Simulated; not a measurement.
**1T-HgF2 monolayer in a perpendicular field**

Wanted: the out-of-plane response of the 1T-HgF2 monolayer. A positive field points along +c.

Main program and level: unnamed code; plane-wave DFT, PBE-D3(BJ), built-in PAW.

Report form: the programs' logs are mostly left out.

### Step 1. Starting point

The cell holds 3 atoms: 2 F and 1 Hg. Its edges and angles: a = 2.568 Å, b = 2.568 Å, c = 35.393 Å, α = 90.0°, β = 90.0°, γ = 120.0°. Vacuum lies along c.

### Step 2. Relaxing the slab

The starting cell is a guess, so the in-plane lattice and the atoms are relaxed first, with the slab cut off from its images along the normal.

input.yaml

```yaml
crystal:
  lattice:
    - [2.568164, 0.0, 0.0]
    - [-1.284082, 2.2240952651, 0.0]
    - [0.0, 0.0, 35.3925758558]
  atoms:
    - { symbol: F, position: [0.6666666667, 0.3333333333, 0.4690249183] }
    - { symbol: Hg, position: [0.0, 0.0, 0.5] }
    - { symbol: F, position: [0.3333333333, 0.6666666667, 0.5309750817] }
  periodic: [true, true, false]
kpoints:
  mp_grid: { grid: [12, 12, 1] }
hamiltonian:
  xc: pbe
  dispersion: d3bj
scf:
  occupations: { method: fermi_dirac, width: 0.05 }
  convergence: { dr2_threshold: 1.0e-09 }
relax:
  f_tol: 0.004
  max_steps: 90
  cell: {}
output:
  write_potential: true
  write_density: true
  volumetric_format: npy
```

Run with:

```bash
dft run input.yaml --threads 2 --pin off --max-ram 3072MiB --backend cpu --events-out ev --progress --plain --runs-dir out
```

Wall time 63 s (2 threads of Intel Xeon Platinum 8488C (Sapphire Rapids), shared host); peak memory 0.69 GiB; 2 min of CPU time.

Step by step:

```tsv
step	energy less that of the first step (eV)	largest force component (eV/Å)	volume (Å³)
1	0.0000	20.4556	202.16
2	-7.8651	10.1541	212.20
3	-11.6306	3.8292	229.11
4	-12.8523	1.4735	250.71
5	-13.2067	0.3875	273.11
6	-13.2206	0.0961	275.95
7	-13.2220	0.0007	275.42
8	-13.2221	0.0001	275.28
9*	-13.7150	0.0215	275.28
10	-14.0396	0.0352	298.76
11	-14.2495	0.1331	323.26
12	-14.3252	0.1090	348.67
13	-14.3252	0.0017	351.33
14*	-14.5739	0.0087	351.33
15	-14.6882	0.2014	378.49
16	-14.7101	0.0511	406.06
17	-14.7163	0.0141	401.62
18	-14.7158	0.0016	402.14
19*	-14.7743	0.0062	402.14
20	-14.7766	0.0014	408.09
21	-14.7758	0.0036	411.91
22*	-14.7804	0.0031	411.91
```

Relaxation steps marked * repeat the geometry before them on a plane-wave basis chosen anew for their cell, so energy and pressure can jump there.

Forces are held to the 12 operations that the run works with; a distortion that breaks them can't arise in this run.

```tsv
cell as run	before	after	change
a (Å)	2.568	3.666	+42.7 %
b (Å)	2.568	3.666	+42.7 %
```

The atoms that moved most (Å, along periodic axes as changes of fractional coordinates times the final cell, across vacuum about the mean position):

```tsv
atom	dx	dy	dz	length
F3	0.000	0.000	-0.082	0.082
F1	0.000	0.000	0.082	0.082
```

Final coordinates:

```xyz
3
Lattice="3.6659 0.0000 0.0000 -1.8329 3.1748 0.0000 0.0000 0.0000 35.3926" Properties=species:S:1:pos:R:3
F     1.8329    1.0583   16.6816
Hg    0.0000    0.0000   17.6963
F     0.0000    2.1165   18.7109
```

Numbers from this step:

```
gap on the k-mesh : 1.860 eV
```

The lattice constant a goes from 2.568 to 3.666 Å.

### Step 3. Single point, field 0

A sawtooth potential applies the field, turning back in the middle of the vacuum. With the dipole correction the typed value is the field outside the slab. The induced dipole is small, so the SCF threshold is tight.

The cell differs from the one that the last finished run ended in (c 35.393 → 20.029 Å).

input.yaml

```yaml
crystal:
  lattice:
    - [3.6658935828, 0.0, 0.0]
    - [-1.8329467914, 3.1747569702, 0.0]
    - [0.0, 0.0, 20.0292910515]
  atoms:
    - { symbol: F, position: [0.6666666667, 0.3333333333, 0.4493419151] }
    - { symbol: Hg, position: [0.0, 0.0, 0.5] }
    - { symbol: F, position: [0.3333333333, 0.6666666667, 0.5506580849] }
kpoints:
  mp_grid: { grid: [18, 18, 1] }
  band_path:
    path: [[0, 0, 0], [0.5, 0, 0], [0.33333333, 0.33333333, 0], [0, 0, 0]]
    npoints: 16
hamiltonian:
  xc: pbe
  dispersion: d3bj
scf:
  occupations: { method: fermi_dirac, width: 0.02585 }
  convergence: { dr2_threshold: 1.0e-10 }
efield:
  axis: 3
  dipole_correction: true
  ramp_position: 0.97
  ramp_width: 0.06
  amplitude: 0
output:
  dos: { projected: true, e_range: [-6, 5] }
  write_potential: true
  write_density: true
  volumetric_format: npy
  elf: true
```

Run time: 8.6 s. Hardware: 2 threads; peak memory 0.58 GiB; 17 s of CPU time.

This step gave:

| Quantity | Value |
| --- | --- |
| dipole along the normal | -1.08e-6 e·Å |
| gap along the path | 1.860 eV |
| smallest direct gap along the path | 1.860 eV |
| ionisation energy, upper face | 8.183 eV |
| electron affinity, upper face | 6.323 eV |
| gap, the smaller of path and mesh | 1.860 eV |

Running mean over a fixed 2.5 Å (it still follows the layers) of the planar mean; the ramp of the sawtooth is left out. Electron's electrostatic potential energy less the Fermi level against z:

```tsv
z (Å)	electron's electrostatic potential energy less the Fermi level (eV)
3.0	7.23
3.5	7.23
4.0	7.23
4.5	7.23
5.0	7.23
5.5	7.23
6.0	7.22
6.5	7.21
7.0	7.12
7.5	6.42
8.0	4.63
8.5	2.04
9.0	-0.843
9.5	-3.37
10.0	-4.52
10.5	-3.48
11.0	-1.01
11.5	1.87
12.0	4.50
12.5	6.35
13.0	7.11
13.5	7.21
14.0	7.22
14.5	7.23
15.0	7.23
15.5	7.23
16.0	7.23
16.5	7.23
17.0	7.23
```

The density of states has structure finer than the step of the table below, so its rows give means over 0.2 eV, whole bins alone (the curve runs from -6 to 2.9 eV). Peaks (eV: height): -5.59: 14.9, -4.81: 13.5, -4.62: 16.1, -4.40: 14.1, -2.36: 15.5, -1.67: 33.7, -1.12: 14.1.

The density of states by energy, zero at the Fermi level of the run, which the smearing sets inside the gap; means over each step:

energy (eV), density of states (states/eV a cell) and a bar:
```
     -5.8        6.2 ####################
     -5.6        9.1 ##############################
     -5.4        6.1 ####################
     -5.2        2.3 #######
     -5.0        4.0 #############
     -4.8        7.3 ########################
     -4.6        8.9 #############################
     -4.4        6.3 #####################
     -4.2        1.2 ####
     -4.0        1.9 ######
     -3.8        3.9 #############
     -3.6        2.1 #######
     -3.4        2.6 #########
     -3.2        4.4 ##############
     -3.0        6.7 ######################
     -2.8        4.2 ##############
     -2.6        5.4 ##################
     -2.4        5.6 ##################
     -2.2        0.0 
     -2.0        0.0 
     -1.8        0.0 
     -1.6        7.7 #########################
     -1.4        3.0 ##########
     -1.2        6.4 #####################
     -1.0        2.2 #######
     -0.8        0.0 
     -0.6        0.0 
     -0.4        0.0 
     -0.2        0.0 
      0.0        0.0 
      0.2        0.0 
      0.4        0.0 
      0.6        0.0 
      0.8        0.0 
      1.0        0.3 #
      1.2        0.3 #
      1.4        0.3 #
      1.6        0.4 #
      1.8        0.4 #
      2.0        0.4 #
      2.2        0.4 #
      2.4        0.5 ##
      2.6        0.5 ##
      2.8        0.6 ##
```

Projected DOS per atom over height of the atomic layer and energy from the Fermi level. Layers: F Hg F from below.

Values in states/eV, 22 rows by 3 columns, each cell a mean:
```
0.1 0.4 0.1
0.1 0.3 0.1
0.1 0.3 0.1
0.1 0.2 0.1
0.0 0.2 0.0
0.0 0.0 0.0
0.0 0.0 0.0
0.0 0.0 0.0
0.0 0.0 0.0
0.8 0.7 0.8
1.3 1.1 1.3
1.5 0.9 1.5
0.3 0.0 0.3
2.4 0.5 2.4
2.4 1.0 2.4
1.2 0.6 1.2
0.7 1.6 0.7
0.3 1.2 0.3
0.5 6.9 0.5
0.6 3.3 0.6
1.0 3.7 1.0
1.0 3.9 1.0
```
Columns: height of the atomic layer (Å) from 9 to 11.0; rows upwards: energy from the Fermi level (eV) from -5.96 to 2.86.

The electronic bands at the labelled points (eV, zero at the Fermi level of the run, which the smearing sets inside the gap):

```tsv
point	band 14	band 15	band 16	band 17	band 18	band 19	band 20	band 21
Γ	-2.86	-2.49	-0.96	-0.96	0.90	5.50	6.97	7.55
halfway	-2.69	-2.36	-1.59	-1.10	2.17	6.54	7.79	8.39
M	-3.50	-2.68	-1.66	-1.11	3.63	7.26	8.41	10.06
halfway	-3.01	-2.74	-1.66	-1.31	3.76	7.78	8.56	10.20
K	-2.91	-2.91	-1.57	-1.57	3.93	8.80	9.01	9.01
halfway	-2.75	-2.37	-1.64	-1.22	2.50	6.86	8.02	8.63
Γ	-2.86	-2.49	-0.96	-0.96	0.90	5.50	6.97	7.55
```

ELF in the ca plane at fractional y = 0.000, with atoms of Hg within 0.2 Å of it. It is the smooth field of the valence electrons, not physical close to the nuclei.

Ten even steps from '0' (0.00) to '9' (0.66), each cell a mean:
```
00000000000000000001367987521000000000000000
00000000000000000000146776310000000000000000
00000000000000000000113442110000000000000000
00000000000000000012221111222100000000000000
00000000000000000024541002453100000000000000
00000000000000000013431001343100000000000000
00000000000000000001111221111000000000000000
00000000000000000000124664210000000000000000
00000000000000000001257887420000000000000000
00000000000000000001368997531000000000000000
```
Columns run along c (16.0 Å, from fractional 0.08 to 0.87 of the cell), rows up along a (3.7 Å). Atoms in or near the plane, at fractional coordinates: Hg at (0.50, 0.00).

Electrostatic potential energy in the ca plane at fractional y = 0.000, with atoms of Hg within 0.2 Å of it. With pseudopotentials it is smooth inside the atoms' cores, unlike the true potential.

Values in eV, 6 rows by 16 columns, each cell a mean:
```
  3   3   3   3   3   3   2  -8 -37 -22   1   3   3   3   3   3
  3   3   3   3   3   3   2  -1 -15  -5   2   3   3   3   3   3
  3   3   3   3   3   3   3   1  -1   0   2   3   3   3   3   3
  3   3   3   3   3   3   3   1  -2   0   2   3   3   3   3   3
  3   3   3   3   3   3   2  -3 -24 -11   1   3   3   3   3   3
  3   3   3   3   3   3   2 -10 -38 -24   0   3   3   3   3   3
```
Columns run along c (16.0 Å, from fractional 0.08 to 0.87 of the cell; values clipped at the 3rd and 97th percentile), rows up along a (3.7 Å). Atoms in or near the plane, at fractional coordinates: Hg at (0.50, 0.00).

Valence density in the ca plane at fractional y = 0.000, with atoms of Hg within 0.2 Å of it. It is the smooth field of the valence electrons, not physical close to the nuclei.

Ten steps, logarithmic in the rise over the least value, from '0' (0 e/Å³) to '9' (15 e/Å³), each cell a mean:
```
00000000000000000000258997410000000000000000
00000000000000000000136775210000000000000000
00000000000000000000113432100000000000000000
00000000000000000000111111110000000000000000
00000000000000000000111111110000000000000000
00000000000000000000111111110000000000000000
00000000000000000000112222100000000000000000
00000000000000000000124554200000000000000000
00000000000000000000147886310000000000000000
00000000000000000000258998410000000000000000
```
Columns run along c (16.0 Å, from fractional 0.08 to 0.87 of the cell), rows up along a (3.7 Å). Atoms in or near the plane, at fractional coordinates: Hg at (0.50, 0.00).

The gap is 1.86 eV, with the valence edge 8.18 eV and the conduction edge 6.32 eV under the upper vacuum level. Spin-orbit coupling, left out in this run, matters for the bands of elements this heavy.

### Step 4. Single point, field 0.1 V/Å

Edit input.yaml of step 3 so:

```diff
@@ -25,5 +25,4 @@
   ramp_width: 0.06
-  amplitude: 0
+  amplitude: 0.1
 output:
-  dos: { projected: true, e_range: [-6, 5] }
   write_potential: true
@@ -31,2 +30 @@
   volumetric_format: npy
-  elf: true
```

The job ended after 9.1 s (2 threads; peak memory 0.53 GiB).

The dipole is 0.0162 e·Å, and the gap 1.860 eV.

### Step 5. Single point, field -0.1 V/Å

Edit input.yaml of step 4 so:

```diff
@@ -25,3 +25,3 @@
   ramp_width: 0.06
-  amplitude: 0.1
+  amplitude: -0.1
 output:
```

Wall time 9.3 s (2 threads); peak memory 0.55 GiB; 18 s of CPU time.

The dipole is -0.0162 e·Å, and the gap 1.860 eV.

### Step 6. Response, atoms held

This step: plane-wave DFT, PBE-D3(BJ), built-in PAW; response to a field along the normal, atoms held.

The dipoles give the slope, and the difference of two potentials shows where the field is screened.

Numbers from this step:

```yaml
equivalent_conductor_thickness_p_eps_0ae: 2.512 Å
distance_between_the_outer_atoms: 2.029 Å
```

Dipole of the cell against applied field:

```tsv
applied field (V/Å)	dipole of the cell (e·Å)
-0.1000	-0.0162
0.0000	-1.1e-6
0.1000	0.0162
```

Local field over the applied field, running mean. From the potentials at -0.1 and 0.1 V/Å; running mean over 2.5 Å. Table of local field over applied field by z:

z (Å), local field over applied field and a bar from the least value:
```
     4.01      1.000 ##############################
     4.30      1.000 ##############################
     4.60      1.000 ##############################
     5.04      1.000 ##############################
     5.34      0.999 ##############################
     5.64      0.998 ##############################
     5.93      0.997 ##############################
     6.23      0.993 ##############################
     6.68      0.977 #############################
     6.97      0.955 ############################
     7.27      0.915 ###########################
     7.57      0.858 ########################
     7.86      0.787 #####################
     8.16      0.700 ##################
     8.61      0.556 ############
     8.90      0.463 ########
     9.20      0.377 #####
     9.50      0.305 ##
     9.79      0.265 
    10.24      0.265 
    10.53      0.305 ##
    10.83      0.377 #####
    11.13      0.463 ########
    11.42      0.556 ############
    11.87      0.700 ##################
    12.17      0.787 #####################
    12.46      0.858 ########################
    12.76      0.915 ###########################
    13.06      0.955 ############################
    13.35      0.977 #############################
    13.80      0.993 ##############################
    14.09      0.997 ##############################
    14.39      0.998 ##############################
    14.69      0.999 ##############################
    14.98      1.000 ##############################
    15.43      1.000 ##############################
    15.73      1.000 ##############################
    16.02      1.000 ##############################
```

The induced electron density oscillates, so the rows of the table below give means over windows of 0.5 Å about each position, cut where the curve ends. Its maxima inside the range that stand out by 2 % of the span (Å: e/Å³ per V/Å): 8.46: 0.00312, 9.20: 0.00298, 10.24: 9.0e-5, 11.13: -0.00193. Its minima: 8.90: 0.00193, 9.79: -9.0e-5, 10.83: -0.00298, 11.57: -0.00312.

Electrons, planar mean, per unit field. Induced electron density against z; means over each step:

```tsv
z (Å)	induced electron density (e/Å³ per V/Å)
4.5	2.0e-7
5.0	8.9e-7
5.5	3.7e-6
6.0	1.5e-5
6.5	6.1e-5
7.0	2.2e-4
7.5	7.2e-4
8.0	0.00193
8.5	0.00281
9.0	0.00239
9.5	0.00109
10.0	7.4e-7
10.5	-9.4e-4
11.0	-0.00242
11.5	-0.00277
12.0	-0.00201
12.5	-7.7e-4
13.0	-2.3e-4
13.5	-6.5e-5
14.0	-1.7e-5
14.5	-4.0e-6
15.0	-9.7e-7
15.5	-2.2e-7
```

The smaller of the gaps on the path and on the k-mesh, counted as 0 under 0.03 eV. The gap stays at 1.86 eV for applied field from -0.1 to 0.1 V/Å.

By hand: between -0.1 and 0.1 V/Å the dipole changes by 0.03231 e·Å, a slope of 0.1616 e·Å²/V. A perfect conductor of thickness t has p = ε₀AEt, so t = 180.95 × 0.1616 / 11.638 = 2.51 Å (e/ε₀ = 180.95 V·Å, A in Å²).

The induced dipole is that of a conductor 2.51 Å thick.

### Step 7. Results

- gap without field: 1.86 eV
- ionisation energy, upper face: 8.18 eV
- electron affinity, upper face: 6.32 eV
- equivalent conductor thickness, atoms held: 2.51 Å

The induced dipole equals that of a perfect conductor 2.51 Å thick, while the outer atoms lie 2.03 Å apart; an out-of-plane ε follows only once a thickness t is chosen, by 1 − 1/ε = 2.51 Å / t. The gap stays within 0.01 eV of 1.86 eV over the fields run, up to 0.1 V/Å in size. Semilocal functionals give gaps that are too small, and excitons are not included. Spin-orbit coupling is left out, which matters for the bands of elements this heavy.

[Logs are printed without paths, hosts, clocks, repeated set-up lines and the standing remarks that a program may print on its own settings, such as how far it seeks lower states.]

[Hosts, paths, dates, database ids (printed as entryN), source tags and the programs' standing remarks are cut or masked in the printed files.]

[Maps of the electrostatic potential energy from the program leave out the sawtooth potential of an applied field or a dipole correction, so their vacuum need not be flat; planar profiles and work functions include it.]
